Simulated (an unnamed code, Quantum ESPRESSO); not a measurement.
# Quantum ESPRESSO and the unnamed code on the carriers of Cd2SeS (invented, CuAu-ordered zincblende type), part 2 of 6

Wanted: the same band-edge quantities of Cd2SeS (invented, CuAu-ordered zincblende type) from two programs at one cell.

Quantum ESPRESSO 7.5 and the unnamed code; DFT PBE, scalar-relativistic, plane waves, GBRV ultrasoft pseudopotentials (the session's first sound run).

So far. Step 2 (Ground state, Quantum ESPRESSO): At this level the gap is 0.68 eV on the k-mesh of the self-consistent run, which can miss the band edges.

## 3. Bands over the whole zone, Quantum ESPRESSO

Transport needs the bands over the whole zone. They are solved at fixed density on 14×14×10 points, with empty bands.

Input file nscf.in:

```
&CONTROL
  verbosity = 'high'
  calculation = 'nscf'
  prefix      = 'x'
  outdir      = './tmp'
  pseudo_dir  = './pseudo'
/
&SYSTEM
  nbnd = 28
  ibrav       = 0
  nat         = 4
  ntyp        = 3
  ecutwfc     = 40.0
  ecutrho     = 240.0
  occupations = 'fixed'
/
&ELECTRONS
  diago_full_acc = .true.
  diago_thr_init = 1.0d-9
  conv_thr         = 1.0d-12
  mixing_beta      = 0.7
  electron_maxstep = 100
/
ATOMIC_SPECIES
 S      32.0600  S.upf
 Se     78.9710  Se.upf
 Cd    112.4140  Cd.upf
CELL_PARAMETERS angstrom
     4.284436359    0.000000000    0.000000000
     0.000000000    4.284436359    0.000000000
     0.000000000    0.000000000    6.058352114
ATOMIC_POSITIONS crystal
 S      0.000000000   0.000000000   0.000000000
 Se     0.500000000   0.500000000   0.500000000
 Cd     0.000000000   0.500000000   0.238028910
 Cd     0.500000000   0.000000000   0.761971090
K_POINTS automatic
 14 14 10 0 0 0
```

The run is started by

```console
OMP_NUM_THREADS=1 mpirun -n 4 pw.x -nk 4 -in nscf.in > nscf.out
```

Log:

```text
[banner, memory and clock lines left out]
Program PWSCF v.7.5

     Atomic positions and unit cell read from directory:
     ./tmp/x.save/

     Message from routine setup:
     using ibrav=0 with symmetry is DISCOURAGED, use correct ibrav instead

     G-vector sticks info

     bravais-lattice index     =            0
     lattice parameter (alat)  =       8.0964  a.u.
     unit-cell volume          =     750.4789 (a.u.)^3
     number of atoms/cell      =            4
     number of atomic types    =            3
     number of electrons       =        36.00
     number of Kohn-Sham states=           28
     kinetic-energy cutoff     =      40.0000  Ry
     charge density cutoff     =     240.0000  Ry
     Exchange-correlation= SLA  PW   PBE  PBE
                           (   1   4   3   4   0   0   0)

     celldm(1)=   8.096411  celldm(2)=   0.000000  celldm(3)=   0.000000
     celldm(4)=   0.000000  celldm(5)=   0.000000  celldm(6)=   0.000000

     crystal axes: (cart. coord. in units of alat)
               a(1) = (   1.000000   0.000000   0.000000 )
               a(2) = (   0.000000   1.000000   0.000000 )
               a(3) = (   0.000000   0.000000   1.414037 )

     reciprocal axes: (cart. coord. in units 2 pi/alat)
               b(1) = (  1.000000  0.000000  0.000000 )
               b(2) = (  0.000000  1.000000  0.000000 )
               b(3) = (  0.000000  0.000000  0.707195 )

     PseudoPot. # 1 for S  read from file:
     ./pseudo/S.upf
     Pseudo is Ultrasoft + core correction, Zval =  6.0
     Using radial grid of  907 points,  6 beta functions with:
                l(1) =   0
                l(2) =   0
                l(3) =   1
                l(4) =   1
                l(5) =   2
                l(6) =   2
     Q(r) pseudized with  8 coefficients,  rinner =    1.300   1.300   1.300
                                                       1.300   1.300

     PseudoPot. # 2 for Se read from file:
     ./pseudo/Se.upf
     Pseudo is Ultrasoft + core correction, Zval =  6.0
     Using radial grid of  877 points,  6 beta functions with:
                l(1) =   0
                l(2) =   0
                l(3) =   1
                l(4) =   1
                l(5) =   2
                l(6) =   2
     Q(r) pseudized with  8 coefficients,  rinner =    1.300   1.300   1.300
                                                       1.300   1.300

     PseudoPot. # 3 for Cd read from file:
     ./pseudo/Cd.upf
     Pseudo is Ultrasoft + core correction, Zval = 12.0
     Using radial grid of  889 points,  6 beta functions with:
                l(1) =   0
                l(2) =   0
                l(3) =   1
                l(4) =   1
                l(5) =   2
                l(6) =   2
     Q(r) pseudized with  6 coefficients,  rinner =    1.000   1.000   1.000
                                                       1.000   1.000

     atomic species   valence    mass     pseudopotential
     S                 6.00    32.06000     S ( 1.00)
     Se                6.00    78.97100     Se( 1.00)
     Cd               12.00   112.41400     Cd( 1.00)

      8 Sym. Ops. (no inversion) found

   Cartesian axes

     site n.     atom                  positions (alat units)
         1        S      tau(   1) = (   0.0000000   0.0000000   0.0000000  )
         2        Se     tau(   2) = (   0.5000000   0.5000000   0.7070186  )
         3        Cd     tau(   3) = (   0.0000000   0.5000000   0.3365817  )
         4        Cd     tau(   4) = (   0.5000000   0.0000000   1.0774554  )

   Crystallographic axes

     site n.     atom                  positions (cryst. coord.)
         1        S      tau(   1) = (  0.0000000  0.0000000  0.0000000  )
         2        Se     tau(   2) = (  0.5000000  0.5000000  0.5000000  )
         3        Cd     tau(   3) = (  0.0000000  0.5000000  0.2380289  )
         4        Cd     tau(   4) = (  0.5000000  0.0000000  0.7619711  )

     number of k points=   216
                       cart. coord. in units 2pi/alat
        k(    1) = (   0.0000000   0.0000000   0.0000000), wk =   0.0010204
        k(    2) = (   0.0000000   0.0000000   0.0707195), wk =   0.0020408
        k(    3) = (   0.0000000   0.0000000   0.1414390), wk =   0.0020408
        k(    4) = (   0.0000000   0.0000000   0.2121585), wk =   0.0020408
        k(    5) = (   0.0000000   0.0000000   0.2828780), wk =   0.0020408
        k(    6) = (   0.0000000   0.0000000  -0.3535975), wk =   0.0010204
        [...]

                       cryst. coord.
        k(    1) = (   0.0000000   0.0000000   0.0000000), wk =   0.0010204
        k(    2) = (   0.0000000   0.0000000   0.1000000), wk =   0.0020408
        k(    3) = (   0.0000000   0.0000000   0.2000000), wk =   0.0020408
        k(    4) = (   0.0000000   0.0000000   0.3000000), wk =   0.0020408
        k(    5) = (   0.0000000   0.0000000   0.4000000), wk =   0.0020408
        k(    6) = (   0.0000000   0.0000000  -0.5000000), wk =   0.0010204
        [...]

     Dense  grid:    47029 G-vectors     FFT dimensions: (  40,  40,  60)

     Smooth grid:    25739 G-vectors     FFT dimensions: (  36,  36,  48)

     Check: negative core charge=   -0.000001

     The potential is recalculated from file :
     ./tmp/x.save/charge-density

     negative rho (up, down):  4.399E-02 0.000E+00
     Starting wfcs are   26 randomized atomic wfcs +    2 random wfcs

     Band Structure Calculation
     Davidson diagonalization with overlap

     Computing kpt #:     1  of    54 on this pool

     Computing kpt #:     2  of    54 on this pool

     Computing kpt #:     3  of    54 on this pool

     Computing kpt #:     4  of    54 on this pool

     Computing kpt #:     5  of    54 on this pool

     Computing kpt #:     6  of    54 on this pool

     Computing kpt #:     7  of    54 on this pool

     Computing kpt #:     8  of    54 on this pool

     Computing kpt #:     9  of    54 on this pool

     Computing kpt #:    10  of    54 on this pool

     Computing kpt #:    11  of    54 on this pool

     Computing kpt #:    12  of    54 on this pool

     Computing kpt #:    13  of    54 on this pool

     Computing kpt #:    14  of    54 on this pool

     Computing kpt #:    15  of    54 on this pool

     Computing kpt #:    16  of    54 on this pool

[...]
Computing kpt #:    47  of    54 on this pool

     Computing kpt #:    48  of    54 on this pool

     Computing kpt #:    49  of    54 on this pool

     Computing kpt #:    50  of    54 on this pool

     Computing kpt #:    51  of    54 on this pool

     Computing kpt #:    52  of    54 on this pool

     Computing kpt #:    53  of    54 on this pool

     Computing kpt #:    54  of    54 on this pool

     ethr =  1.00E-09,  avg # of iterations = 40.5

     End of band structure calculation

          k = 0.0000 0.0000 0.0000 (  3227 PWs)   bands (ev):

    -7.3580  -6.8794  -2.7985  -2.7985  -2.7961  -2.6133  -2.5344  -2.5344
    -2.4331  -2.4323  -2.3675  -2.0698   1.0501   3.1116   3.1116   4.8514
     4.8978   4.8978   5.5820   8.2950   8.8284  11.0774  11.0774  11.0833
    13.7883  14.9845  14.9845  15.1386

          k = 0.0000 0.0000 0.0707 (  3227 PWs)   bands (ev):

    -7.3466  -6.8906  -2.7931  -2.7931  -2.7896  -2.6111  -2.5417  -2.5417
    -2.4352  -2.4308  -2.3689  -2.1019   1.1258   3.1451   3.1451   4.5205
     4.8472   4.8472   5.9336   8.3296   8.8384  10.9483  11.1509  11.1509
    13.6542  14.7817  14.7817  15.3386

          k = 0.0000 0.0000 0.1414 (  3191 PWs)   bands (ev):

    -7.3134  -6.9232  -2.7770  -2.7770  -2.7697  -2.6057  -2.5624  -2.5624
    -2.4414  -2.4267  -2.3730  -2.1846   1.3389   3.2424   3.2424   3.9990
     4.7066   4.7066   6.5111   8.4232   8.8625  10.6135  11.3627  11.3627
    13.3413  14.3072  14.3072  14.7623

          k = 0.0000 0.0000 0.2122 (  3191 PWs)   bands (ev):

    -7.2621  -6.9738  -2.7518  -2.7518  -2.7360  -2.6009  -2.5935  -2.5935
    -2.4505  -2.4206  -2.3791  -2.2870   1.6573   3.3919   3.3919   3.4746
     4.5056   4.5056   7.1086   8.5155   8.9122  10.1973  11.6917  11.6917
    13.0278  13.7388  13.7388  13.9935

     [... levels at further points cut ...]
          k =-0.5000-0.5000-0.3536 (  3208 PWs)   bands (ev):

    -6.9103  -6.8512  -2.6394  -2.6157  -2.6157  -2.5721  -2.4621  -2.4621
    -2.4234  -2.4234  -1.9705  -1.9290   1.1205   1.1205   2.7308   2.8252
     2.8252   2.8890   9.8105   9.8105  10.1442  10.2365  11.5196  11.6671
    12.7184  12.7184  15.2532  15.2532

     highest occupied, lowest unoccupied level (ev):     4.8978    5.5820

     XML data file, pseudopotentials, collected wavefunctions
```

This step gave:

```
gap on the band mesh : 0.6842 eV
```

(Continued in part 3 of 6.)

[Launcher and loader lines and one remark on files are left out of these logs.]

[Logs are printed without paths, hosts, clocks, repeated set-up lines and the standing remarks that a program may print on its own settings, such as how far it seeks lower states.]

[Hosts, paths, dates, database ids (printed as entryN), source tags and the programs' standing remarks are cut or masked in the printed files.]
